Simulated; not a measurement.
Computed results, one entry a study.

**Ge(110) slab, H on the bottom face, stepped (75 atoms): support functions against a reference**

The cell holds 75 atoms: 45 Ge and 30 H. Cell: a = 20.004 Å, b = 16.974 Å, c = 13.250 Å, α = 90.0°, β = 90.0°, γ = 90.0°. It derives from Ge (diamond-structure). diamond-structure Ge (a = 5.658 A), (110) slab of 2 atomic planes, 5 x 3 surface cells, H on the broken bonds of the bottom face, 10 A of vacuum; the top repeat layer removed from half of the cell (two steps); displaced by a Gaussian of 0.02 A. Regions: slab, 45 atoms (45 Ge); hydrogen, 30 atoms (30 H). Vacuum lies along c.

| Property | Result |
| --- | --- |
| method | Kohn-Sham DFT, PBE, PAW (set soft_2), plane waves (and 2 further levels or steps) |
| program | unnamed code |
| settings of one run | cutoff 420 eV, 1×1×1 k-mesh, Fermi-Dirac occupations, smearing width 0.025 eV, threads 4, repeats 1×1×1, PAW set soft 2 |
| cost | 7 runs, 14 min in all on 4 threads of Arm Neoverse V1, shared host (the runs of this entry) |
| notes | One k-point samples the zone, so gaps and level spacings can miss the band edges. The program’s warnings: xc potential rough in thin density. 8 levels are partly filled, by over 2 % (at Γ alone): no clear gap opens at this level. Levels of broken or missing bonds inside a gap of the host would look the same. The geometry was built by rule, was displaced at random and isn’t relaxed at this level: its force components are 0.48 eV/Å r.m.s. Beside vacuum, support functions can miss their usual error bounds without a warning. The main run has no spin polarisation, so any moments at edges, vacancies or dangling bonds can’t form in it. The Brillouin zone is sampled at Γ only, in a cell whose shortest periodic width is 17 Å, which is coarse for a cell with partly filled levels. |
| free energy per atom | -2582.6963 eV/atom |
| r.m.s. force component | 0.4801 eV/Å |
| wall time of the 7 DFT runs | 14 min |

Against plane waves at 420 eV, the forces differ by 1.6 meV/Å (0.33 %) with support functions medium. At 75 atoms the fastest of the runs at a preset level, support functions low, takes roughly 2.0 times the time of plane waves (whose run also made extra analyses, so the like-for-like ratio is larger), in 14 SCF cycles against 13.

[Hosts, paths, dates, database ids (printed as entryN), source tags and the programs' standing remarks are cut or masked in the printed files.]
